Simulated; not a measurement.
# Dielectric response of AlAs (110) films, part 5 of 5

Wanted: ε of zincblende AlAs (110) by finite fields on slabs, and the band edges against the vacuum where run.

Plane-wave DFT, PBE, built-in PAW (set soft_1); PAW set soft_1 (the session's first sound run).

So far. Step 23 (Response with the atoms relaxed, 24 atoms, units 12): The induced dipole is that of a conductor 23.18 Å thick. Step 26 (The bulk crystal): The gap is 1.45 eV.

## 27. Band edges against the vacuum, levels PBE

This step: plane-wave DFT, PBE, built-in PAW (set soft_1); band edges against the vacuum, bulk levels by PBE; PAW set soft_1.

System of this step: AlAs (110), 12 units. The cell holds 24 atoms: 12 Al and 12 As. Its edges and angles: a = 4.002 Å, b = 5.660 Å, c = 40.012 Å, α = 90.0°, β = 90.0°, γ = 90.0°. It derives from AlAs (zincblende AlAs). Vacuum lies along c.

The averaged potential in the middle of the thickest slab ties the bulk's levels to the vacuum level.

Input file align.yaml:

```yaml
surface:
  bulk: { run: bulk.run }
  slab: { run: end12.run, axis: 3 }
  face: plus
  period: 2.00111
```

Command:

```
dft align-bands align.yaml -- --threads 4 --pin off
```

Numbers of over 12 decimals in the logs are rounded to 6 here.

The log of the run:

```text
plus face
ionisation energy 5.163 eV
electron affinity 3.718 eV
  bulk: levels by pbe on the potential of pbe; from 19.01 to 21.01 Å its average varies by 0.0490 eV and climbs by -0.0000; the bulk's density to 1.96 % (its layers are strained against the bulk's: take a thicker slab or side, or run the bulk at their strain)
  vacuum: slopes by 0.0000 eV/Å; line-up 6.2356 eV
  the slab's own level stands -0.051 eV from the bulk's
  of the slab's run: its band edges are its mesh's, and a band can turn off it. A run with kpoints.band_path: { path: [VBM, CBM], npoints: 1 } finds the zone's; the potential's macroscopic average varies by 0.0490 eV from 19.006 to 21.007 Å, more than 0.03 eV: the crystal is too thin there to have an interior, or the window reaches out of it, or the period is not the layers'
```

The job ended after 0.06 s (4 threads of AMD EPYC 9R14 (Zen 4), shared host).

Numbers from this step:

| Item | Value |
| --- | --- |
| ionisation energy | 5.163 eV |
| electron affinity | 3.718 eV |
| slab level shift | -0.05084 eV |

Check by hand: ionisation energy less affinity, 5.16 − (3.72) = 1.45 eV, is the bulk gap at this level.

The program warns that the averaged potential varies by 0.05 eV in the slab's middle, which these edges carry as an error.

## 28. The bulk with HSE06, k-mesh 6×6×6

This step: plane-wave DFT, HSE06, built-in PAW (set soft_1); PAW set soft_1.

System of this step: zincblende AlAs. Symmetry: F-43m, No. 216, cubic system. Conventional cell: a = 5.660 Å, b = 5.660 Å, c = 5.660 Å, α = 90.00°, β = 90.00°, γ = 90.00°. Nearest to Al lie 4 As at 2.45 Å. Nearest to As lie 4 Al at 2.45 Å. Farther neighbours are not listed.

A hybrid functional removes part of the gap error, and is affordable in the small bulk cell.

Input file input.yaml:

```yaml
crystal:
  lattice:
    - [0.0, 2.83, 2.83]
    - [2.83, 0.0, 2.83]
    - [2.83, 2.83, 0.0]
  atoms:
    - { symbol: Al, position: [0.0, 0.0, 0.0] }
    - { symbol: As, position: [0.25, 0.25, 0.25] }
kpoints:
  mp_grid: { grid: [6, 6, 6] }
hamiltonian:
  xc: hse06
  pseudopotentials: { kind: paw, paw: { folder: soft_1 } }
scf:
  occupations: { method: fixed }
  convergence: { dr2_threshold: 1.0e-08 }
output:
  eigenvalues: true
checkpoint:
  write: bulk-hse.run
  compress: false
  write_wavefunctions: false
```

Command:

```
dft run input.yaml --threads 4 --pin off --max-ram 8192MiB --backend cpu --events-out ev --progress --plain --runs-dir out
```

The log of the run:

```text
[...]
davidson cushion auto → on  (no smearing: the cushion is to keep the highest requested band from converging to the state above it; pin scf.eigensolver.cushion to override)
Crystal: 2 atoms, lattice volume = 45.330 Å³
Basis set: ecut = 420 eV, 893 PW (Γ)
Bands: 13, of which v1, the nominal top of the filled ones, is band 9 counted from 1 (8 counted from 0)
Symmetry: 24 space group operations
[...]
k-points: 16 of 216 (time reversal used)
[...]
SCF iter   1: F=—  HF=-5394.705361 eV  |F-HF|=—  |Δ(HF+E_count)|=         —  Δρ=3.65e-2  dr2=6.75e-1  ethr=1.00e-1  ⟨swp⟩=5.1  Hψ=675  notcnv=0
[...]
SCF iter   4: F=-5394.597003 eV  HF=-5394.597021 eV  |F-HF|=1.72e-5  |Δ(HF+E_count)|=   2.07e-3  Δρ=7.42e-4  dr2=1.47e-4  ethr=4.22e-5  ⟨swp⟩=3.0  Hψ=620  notcnv=0
SCF 1 stopped early in 4 iterations: F = -5394.597003 eV  dr2 = 1.47e-4
[...]
Exchange kernel: α = 0.2500, screened, ω = 0.2079 Å⁻¹, Wigner–Seitz truncation, v(0) = 1046.6363 eV·Å³, q-mesh 6×6×6, nearest image of the exchange supercell L = 24.01 Å, pair-density grid 15×15×15, without the augmentation charges, whose exchange is taken in its separable form by FFT convolution over the k-point mesh (sized by the pseudopotential files, 24×24×24 at the most), smooth part of the exact exchange by density-matrix convolution
Frozen-core exchange: fock
SCF iter   1: F=—  HF=-5396.336665 eV  |F-HF|=—  |Δ(HF+E_count)|=         —  Δρ=4.44e-3  dr2=5.62e-3  ethr=8.17e-6  ⟨swp⟩=6.2  Hψ=987  notcnv=0
[...]
SCF iter   6: F=-5396.333505 eV  HF=-5396.333506 eV  |F-HF|=5.39e-7  |Δ(HF+E_count)|=   4.86e-5  Δρ=5.20e-5  dr2=9.54e-7  ethr=6.25e-10  ⟨swp⟩=5.1  Hψ=946  notcnv=0  defer=2
SCF 2 stopped early in 6 iterations: F = -5396.333505 eV  dr2 = 9.54e-7
hybrid outer 1: dexx = +4.754e-3 eV, tail = 3.19e-5 eV
[...]
Frozen-core exchange: fock
SCF iter   1: F=—  HF=-5396.333770 eV  |F-HF|=—  |Δ(HF+E_count)|=         —  Δρ=5.79e-5  dr2=5.75e-7  ethr=8.86e-7  ⟨swp⟩=2.5  Hψ=490  notcnv=0
[...]
SCF iter   4: F=-5396.333771 eV  HF=-5396.333771 eV  |F-HF|=4.75e-9  |Δ(HF+E_count)|=   2.22e-7  Δρ=4.43e-6  dr2=5.18e-9  ethr=4.42e-11  ⟨swp⟩=4.7  Hψ=805  notcnv=0
SCF 3 converged in 4 iterations: F = -5396.333771 eV  dr2 = 5.18e-9
hybrid outer 2: dexx = +3.166e-7 eV, tail = 2.36e-8 eV, Δε = 3.30e-3 eV (about 1.66e-4 eV left of the loop's levels)
hybrid SCF converged: 2 outer / 10 inner (+4 warm-up), last move |dexx| = 3.17e-7 eV, tail = 2.36e-8 eV
[...]
Free energy (F): -5396.333771 eV
Frozen-core exchange: fock
[...]
Internal energy: -5396.333771 eV  (E = F + TS)
E sigma→0 (E₀):  -5396.333771 eV
Fermi energy:    5.673080 eV
[...]
--- Band table (eV; the first three rows and the last of 16) ---
  k-point 0: bands = [... 5 lower, -7.3794, 5.6731, 5.6731, 5.6731, 8.6316, 10.8354, 10.8354, 10.8354]
  k-point 1: bands = [... 5 lower, -7.0795, 3.4706, 5.3926, 5.3926, 9.3648, 11.3022, 11.3022, 11.7963]
  k-point 2: bands = [... 5 lower, -6.3162, 0.7854, 4.9547, 4.9547, 8.8539, 11.4246, 11.4246, 14.1993]
  k-point 15: bands = [... 5 lower, -5.1260, -0.0145, 2.4822, 2.7726, 9.5743, 10.6106, 13.8638, 14.5812]
```

Run time: 4.6 s. Hardware: 4 threads; peak memory 1.5 GiB; 15 s of CPU time.

Numbers from this step:

* gap on the k-mesh: 2.079 eV

The gap is 2.08 eV.

## 29. Band edges against the vacuum, levels HSE06

This step: plane-wave DFT, PBE, built-in PAW (set soft_1); band edges against the vacuum, bulk levels by HSE06; PAW set soft_1.

System of this step: AlAs (110), 12 units. The cell holds 24 atoms: 12 Al and 12 As. Its edges and angles: a = 4.002 Å, b = 5.660 Å, c = 40.012 Å, α = 90.0°, β = 90.0°, γ = 90.0°. It derives from AlAs (zincblende AlAs). Vacuum lies along c.

The same line-up with the hybrid's levels.

Input file align.yaml:

```yaml
surface:
  bulk: { run: bulk.run, levels_from: { run: bulk-hse.run } }
  slab: { run: end12.run, axis: 3 }
  face: plus
  period: 2.00111
```

Command:

```
dft align-bands align.yaml -- --threads 4 --pin off
```

The log of the run:

```text
plus face
ionisation energy 5.603 eV
electron affinity 3.525 eV
  bulk: levels by hse06 on the potential of pbe; from 19.01 to 21.01 Å its average varies by 0.0490 eV and climbs by -0.0000; the bulk's density to 1.96 % (its layers are strained against the bulk's: take a thicker slab or side, or run the bulk at their strain)
  vacuum: slopes by 0.0000 eV/Å; line-up 6.2356 eV
  of the bulk's run: of the levels' run: its band edges are its mesh's, and a band can turn off it. A run with kpoints.band_path: { path: [VBM, CBM], npoints: 1 } finds the zone's; its band edges are of a coarser mesh than the slab's or the interface's, whose density can shift them: a run under levels_from is taken as it is
[...]
```

Elapsed: 0.07 s, on 4 threads.

This step gave:

```
ionisation energy : 5.603 eV
electron affinity : 3.525 eV
```

Check by hand: ionisation energy less affinity, 5.60 − (3.52) = 2.08 eV, is the bulk gap at this level.

The program warns that the averaged potential varies by 0.05 eV in the slab's middle, which these edges carry as an error.

## 30. A changed input

This step: plane-wave DFT, PBE, built-in PAW.

System of this step: AlAs (110), 5 units. The cell holds 10 atoms: 5 Al and 5 As. Cell: a = 4.002 Å, b = 5.660 Å, c = 26.004 Å, α = 90.0°, β = 90.0°, γ = 90.0°. It derives from AlAs (zincblende AlAs). Vacuum lies along c. The cell carries charge +1.

A run with a changed input: it repeats the earlier run at 0.1 V/Å, 5 units with total_charge to 1.

Input file input.yaml:

```yaml
crystal:
  lattice:
    - [4.00222438, 0.0, 0.0]
    - [0.0, 5.66, 0.0]
    - [0.0, 0.0, 26.004448763]
  atoms:
    - { symbol: Al, position: [0.5, 0.555760477, 0.3617163676] }
    - { symbol: As, position: [0.0, 0.7637430396, 0.3340533323] }
    - { symbol: Al, position: [0.0, -0.0285333576, 0.4182914552] }
    - { symbol: As, position: [0.5, 0.2267202554, 0.4219274779] }
    - { symbol: Al, position: [0.5, 0.4782874304, 0.4999999958] }
    - { symbol: As, position: [0.0, 0.7363317748, 0.5000000069] }
    - { symbol: Al, position: [0.0, -0.0285333563, 0.5817085423] }
    - { symbol: As, position: [0.5, 0.2267202588, 0.5780725249] }
    - { symbol: Al, position: [0.5, 0.5557604605, 0.638283629] }
    - { symbol: As, position: [0.0, 0.7637430173, 0.6659466682] }
kpoints:
  mp_grid: { grid: [8, 6, 1] }
hamiltonian:
  xc: pbe
  pseudopotentials: { kind: paw, paw: { folder: soft_1 } }
scf:
  occupations: { method: fixed }
  convergence: { dr2_threshold: 1.0e-10 }
efield:
  axis: 3
  dipole_correction: true
  ramp_position: 0.9544
  ramp_width: 0.0913
  amplitude: 0.1
output:
  write_potential: true
  write_density: true
  volumetric_format: npy
total_charge: 1
```

Command:

```
dft run input.yaml --threads 4 --pin off --max-ram 8192MiB --backend cpu --events-out ev --progress --plain --runs-dir out
```

The log of the run:

```text
Error: efield: with total_charge ≠ 0 without external_charges — the saw-weighted dipole of a charged cell depends on the ramp position (the isolated-slab reference a dipole correction restores does not exist for a charged slab), so the field energy is ill-defined under the jellium convention; neutralise the cell or drop the efield: block, which crystal.periodic lets a charged slab do
```

Wall time 0.03 s (4 threads); peak memory 0.054 GiB.

The program refused the input before any cycle.

The program's message: “Error: efield: with total_charge ≠ 0 without external_charges — the saw-weighted dipole of a charged cell depends on the ramp position (the isolated-slab reference a dipole correction restores does no …”

## 31. Varying the input: basis.ecutwfc = "500 eV"

This step: plane-wave DFT, PBE, built-in PAW (set soft_1).

Another changed input: it repeats the earlier run at 0.1 V/Å, 5 units with basis.ecutwfc to 500 eV.

Edit input.yaml of step 30 so:

```diff
@@ -34,2 +34,3 @@
   volumetric_format: npy
-total_charge: 1
+basis:
+  ecutwfc: "500 eV"
```

The log of the run:

```text
[...]
Crystal: 10 atoms, lattice volume = 589.068 Å³
Basis set: ecut = 500 eV, 14965 PW (Γ)
Bands: 55, of which v1, the nominal top of the filled ones, is band 45 counted from 1 (44 counted from 0)
Symmetry: 2 space group operations
k-points: 20 of 48 (time reversal used)
[...]
SCF iter   1: F=—  HF=-26972.617793 eV  |F-HF|=—  |Δ(HF+E_count)|=         —  Δρ=2.41e-2  dr2=5.65e0  ethr=3.10e-3  p=0.132 e·Å  D=4.06e-2 V/Å  ΔV_dip=-1.06 eV  dr2_dipole=9.96e-4  V_vac-E_F(+/−)=7.64/6.40 eV  ⟨swp⟩=5.2  Hψ=3765  notcnv=0  defer=146
[...]
SCF iter  14: F=-26971.080115 eV  HF=-26971.080115 eV  |F-HF|=1.46e-11  |Δ(HF+E_count)|=  2.26e-10  Δρ=5.91e-8  dr2=1.34e-11  ethr=1.00e-12  p=0.125 e·Å  D=3.83e-2 V/Å  ΔV_dip=-1.00 eV  dr2_dipole=8.37e-14  V_vac-E_F(+/−)=5.84/4.54 eV  ⟨swp⟩=16.1  Hψ=4261  notcnv=0
SCF 1 converged in 14 iterations: F = -26971.080115 eV  dr2 = 1.34e-11
[...]
SCF converged after 14 iterations
[...]
Free energy (F): -26971.080115 eV
[...]
Internal energy: -26971.080115 eV  (E = F + TS)
E sigma→0 (E₀):  -26971.080115 eV
Fermi energy:    -0.829345 eV
Dipole field:    D = 0.038280 V/Å  (p = 0.124615 e·Å, saw-weighted, corrected)
Work function:   not extracted (applied field tilts the vacuum); planar V_es + V_field profile in the machine report
[...]
--- Band table (eV; the first three rows and the last of 20) ---
  k-point 0: bands = [... 41 lower, -1.3966, -1.2513, -1.1258, -0.8293, 0.7527, 0.9930, 1.3520, 1.7966, ... 6 higher]
  k-point 1: bands = [... 41 lower, -1.4898, -1.2273, -1.2092, -1.0207, 0.8538, 1.3845, 1.4284, 1.8304, ... 6 higher]
  k-point 2: bands = [... 41 lower, -1.4840, -1.4595, -1.4160, -1.2140, 1.0742, 1.4061, 1.6372, 1.7722, ... 6 higher]
  k-point 19: bands = [... 41 lower, -2.3581, -1.9688, -1.3962, -1.3583, 0.7066, 1.5686, 1.9981, 2.4007, ... 6 higher]
```

The job ended after 16 s (4 threads; peak memory 1.8 GiB).

This step gave:

```yaml
gap_on_the_k_mesh: 0.7242 eV
dipole_along_the_normal: 0.1246 e·Å
```

| quantity | this run | earlier run | difference |
| --- | --- | --- | --- |
| dipole along the normal (e·Å) | 0.1246 | 0.1246 | -2.0e-6 |
| gap on the k-mesh (eV) | 0.7242 | 0.7242 | -7.3e-5 |

Nothing in the table moves by 0.01 in its unit (for the dipole 0.5 % and 5e-5 e·Å).

## 32. Summary of results

```yaml
electronic_eps_from_the_thickness_series: 9.51
static_eps_from_the_thickness_series: 11.5
local_electronic_eps_middle_of_12_units: 9.57
ionisation_energy_levels_by_pbe: 5.16 eV
electron_affinity_levels_by_pbe: 3.72 eV
ionisation_energy_levels_by_hse06: 5.60 eV
electron_affinity_levels_by_hse06: 3.52 eV
```

The films give an electronic ε of 9.51 and a static ε of 11.5. The slope of the series and the field inside the thickest film give 9.51 and 9.57, in agreement. Ions raise ε from 9.51 to 11.5. The static value rests on two thicknesses alone. HSE06 levels deepen the valence edge by 0.44 eV on the same PBE surface dipole. The alignment warns that the averaged potential still varies by 0.05 eV in the slab's middle, which the band edges carry as an error. The in-plane lattice constants are held at typed bulk values. Semilocal functionals tend to overestimate the electronic ε a little.

[Logs are printed without paths, hosts, clocks, repeated set-up lines and the standing remarks that a program may print on its own settings, such as how far it seeks lower states.]

[Hosts, paths, dates, database ids (printed as entryN), source tags and the programs' standing remarks are cut or masked in the printed files.]

[Maps of the electrostatic potential energy from the program leave out the sawtooth potential of an applied field or a dipole correction, so their vacuum need not be flat; planar profiles and work functions include it.]
